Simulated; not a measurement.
# Which metal contacts 1T-ZrS2? The Schottky-Mott estimate

If a metal and one layer of 1T-ZrS2 lined up by their vacuum levels alone, the barrier for electrons would be the work function less the affinity, and that for holes the ionisation energy less the work function. What does that give for common contact metals?

How it was computed: unnamed code, plane waves with PAW datasets (the program's set soft_2), PBE. Layers: cell and atoms relaxed with a dispersion term, band edges read against the vacuum level. Here the gap is 1.10 eV, the ionisation energy 6.40 eV and the affinity 5.30 eV. Metals: relaxed slabs of 7 layers at the tabulated experimental lattice constant, Fermi-Dirac smearing of 0.1 eV, Ni with spin. Labels allow 0.1 eV either way.

Results:

```tsv
metal	work function (eV)	barrier for electrons (eV)	barrier for holes (eV)	by the rule
Sc(0001)	3.59	−1.71	2.81	no barrier for electrons
Al(111)	4.03	−1.27	2.37	no barrier for electrons
Hf(0001)	4.33	−0.97	2.07	no barrier for electrons
Ti(0001)	4.37	−0.93	2.03	no barrier for electrons
Ag(111)	4.49	−0.81	1.91	no barrier for electrons
Mo(110)	4.56	−0.74	1.84	no barrier for electrons
Cu(111)	4.82	−0.48	1.58	no barrier for electrons
W(110)	4.84	−0.46	1.56	no barrier for electrons
Ru(0001)	5.01	−0.29	1.39	no barrier for electrons
Ni(111)	5.06	−0.24	1.34	no barrier for electrons
Pd(111)	5.24	−0.06	1.16	at the conduction edge
Au(111)	5.27	−0.03	1.13	at the conduction edge
Pt(111)	5.71	0.41	0.69	favours electrons
```

**Reading.** By the rule the Fermi level lies over the conduction edge for 12, inside the gap for 1 and under the valence edge for 0 of the 13 metals. The middle of the gap lies 5.85 eV under the vacuum level: metals with a smaller work function favour electrons, those with a larger one holes. Worked for Cu(111): 4.82 − 5.30 = −0.48 eV and 6.40 − 4.82 = 1.58 eV, which add up to the gap, 1.10 eV.

What the numbers leave out: This is the limit without any interaction. A real contact lowers the metal's work function by compressing its electron tail, moves charge and can pin the Fermi level, so barriers at bonded contacts depend far less on the metal; van der Waals contacts come nearer to the rule. The layer is built from a prototype, and its stability was not tested. PBE gaps usually lie under quasiparticle gaps, which makes the two barriers together too small, and a missing barrier can be an artefact of that. Spin-orbit coupling is left out. The table is a selection: not every member that was run is listed.

Measured cost of this study's runs, whether or not they are used above, on shared hosts:

| run | level | formula | atoms | k-mesh | cutoff | hardware | runs | wall time |
| --- | --- | --- | --- | --- | --- | --- | --- | --- |
| cell relaxation | PBE-D3(BJ) | ZrS2 | 3 | 12×12×1 | 420 eV | 2 threads of Arm Neoverse V2 | 1 | 21 s |
| SCF, bands and DOS | PBE-D3(BJ) | ZrS2 | 3 | 18×18×1 | 420 eV | 2 threads of Arm Neoverse V2 | 1 | 9.7 s |
| SCF and bands | PBE-D3(BJ) | ZrS2 | 3 | 18×18×1 | 420 eV | 2 threads of Arm Neoverse V2 | 2 | 11 s each |
| SCF | PBE | Sc | 7 | 14×14×1 | 420 eV to 1350 eV | 2 threads of Intel Xeon 6975P-C (Granite Rapids) | 3 | 40 s to 3.2 min each |
| SCF | LDA | Sc | 7 | 14×14×1 | 420 eV to 1061.2 eV | 2 threads of Intel Xeon 6975P-C (Granite Rapids) | 2 | 42 s to 3.1 min each |
| SCF | PBEsol | Sc | 7 | 14×14×1 | 420 eV | 2 threads of Intel Xeon 6975P-C (Granite Rapids) | 1 | 42 s |
| SCF | RPBE | Sc | 7 | 14×14×1 | 420 eV | 2 threads of Intel Xeon 6975P-C (Granite Rapids) | 1 | 43 s |
| SCF | r2SCAN | Sc | 7 | 14×14×1 | 500 eV | 2 threads of Intel Xeon 6975P-C (Granite Rapids) | 1 | 67 s |
| relaxation of atoms | PBE | Sc | 7 | 14×14×1 | 420 eV | 2 threads of Intel Xeon 6975P-C (Granite Rapids) | 1 | 50 s |
| SCF | PBE | Al | 7 | 16×16×1 | 420 eV to 570 eV | 2 threads of Arm Neoverse V2 | 3 | 8.6 to 12 s each |
| SCF | LDA | Al | 7 | 16×16×1 | 420 eV to 598.7 eV | 2 threads of Arm Neoverse V2 | 2 | 8.1 to 12 s each |
| SCF | PBEsol | Al | 7 | 16×16×1 | 420 eV | 2 threads of Arm Neoverse V2 | 1 | 7.6 s |
| SCF | RPBE | Al | 7 | 16×16×1 | 420 eV | 2 threads of Arm Neoverse V2 | 1 | 7.6 s |
| SCF | r2SCAN | Al | 7 | 16×16×1 | 500 eV | 2 threads of Arm Neoverse V2 | 1 | 16 s |
| relaxation of atoms | PBE | Al | 7 | 16×16×1 | 420 eV | 2 threads of Arm Neoverse V2 | 1 | 13 s |
| SCF | PBE | Hf | 7 | 15×15×1 | 420 eV to 1230 eV | 4 threads of Intel Xeon 6975P-C (Granite Rapids) | 3 | 51 s to 2.9 min each |
| SCF | LDA | Hf | 7 | 15×15×1 | 420 eV to 789.1 eV | 4 threads of Intel Xeon 6975P-C (Granite Rapids) | 2 | 45 to 48 s each |
| SCF | PBEsol | Hf | 7 | 15×15×1 | 420 eV | 4 threads of Intel Xeon 6975P-C (Granite Rapids) | 1 | 49 s |
| SCF | RPBE | Hf | 7 | 15×15×1 | 420 eV | 4 threads of Intel Xeon 6975P-C (Granite Rapids) | 1 | 49 s |
| SCF | r2SCAN | Hf | 7 | 15×15×1 | 500 eV | 4 threads of Intel Xeon 6975P-C (Granite Rapids) | 1 | 85 s |
| relaxation of atoms | PBE | Hf | 7 | 15×15×1 | 420 eV | 4 threads of Intel Xeon 6975P-C (Granite Rapids) | 1 | 2.8 min |
| SCF | PBE, spin-orbit | Hf | 7 | 15×15×1 | 420 eV | 4 threads of Intel Xeon 6975P-C (Granite Rapids) | 1 | 5.3 min |
| SCF | PBE | Ti | 7 | 16×16×1 | 420 eV to 1230 eV | 2 threads of Arm Neoverse N1 | 3 | 63 s to 7.6 min each |
| SCF | LDA | Ti | 7 | 16×16×1 | 420 eV to 1142.9 eV | 2 threads of Arm Neoverse N1 | 2 | 63 s to 6.5 min each |
| SCF | PBEsol | Ti | 7 | 16×16×1 | 420 eV | 2 threads of Arm Neoverse N1 | 1 | 62 s |
| SCF | RPBE | Ti | 7 | 16×16×1 | 420 eV | 2 threads of Arm Neoverse N1 | 1 | 60 s |
| SCF | r2SCAN | Ti | 7 | 16×16×1 | 500 eV | 2 threads of Arm Neoverse N1 | 1 | 2.1 min |
| relaxation of atoms | PBE | Ti | 7 | 16×16×1 | 420 eV | 2 threads of Arm Neoverse N1 | 1 | 3.1 min |
| SCF | PBE | various | 7 | 16×16×1 to 18×18×1 | 420 eV to 1800 eV | 4 threads of Arm Neoverse N1 | 24 | 37 s to 23 min each |
| SCF | LDA | various | 7 | 16×16×1 to 18×18×1 | 420 eV to 1251.7 eV | 4 threads of Arm Neoverse N1 | 16 | 36 s to 5.9 min each |
| SCF | PBEsol | various | 7 | 16×16×1 to 18×18×1 | 420 eV | 4 threads of Arm Neoverse N1 | 8 | 37 s to 1.7 min each |
| SCF | RPBE | various | 7 | 16×16×1 to 18×18×1 | 420 eV | 4 threads of Arm Neoverse N1 | 8 | 36 s to 1.7 min each |
| SCF | r2SCAN | various | 7 | 16×16×1 to 18×18×1 | 500 eV | 4 threads of Arm Neoverse N1 | 8 | 73 s to 3.1 min each |
| relaxation of atoms | PBE | various | 7 | 16×16×1 to 18×18×1 | 420 eV | 4 threads of Arm Neoverse N1 | 8 | 82 s to 4.4 min each |
| SCF | PBE, spin-orbit | various | 7 | 16×16×1 to 17×17×1 | 420 eV | 4 threads of Arm Neoverse N1 | 7 | 4.8 to 13 min each |
| SCF | PBE, spin-polarised | Ni | 7 | 19×19×1 | 420 eV to 1400 eV | 4 threads of Arm Neoverse N1 | 2 | 2.9 to 15 min each |
| SCF | LDA, spin-polarised | Ni | 7 | 19×19×1 | 420 eV to 1333.4 eV | 4 threads of Arm Neoverse N1 | 2 | 3.7 to 14 min each |
| SCF | PBEsol, spin-polarised | Ni | 7 | 19×19×1 | 420 eV | 4 threads of Arm Neoverse N1 | 1 | 2.9 min |
| SCF | RPBE, spin-polarised | Ni | 7 | 19×19×1 | 420 eV | 4 threads of Arm Neoverse N1 | 1 | 2.8 min |
| SCF | r2SCAN, spin-polarised | Ni | 7 | 19×19×1 | 500 eV | 4 threads of Arm Neoverse N1 | 1 | 34 min |
| relaxation of atoms | PBE, spin-polarised | Ni | 7 | 19×19×1 | 420 eV | 4 threads of Arm Neoverse N1 | 1 | 4.9 min |

[Logs are printed without paths, hosts, clocks, repeated set-up lines and the standing remarks that a program may print on its own settings, such as how far it seeks lower states.]
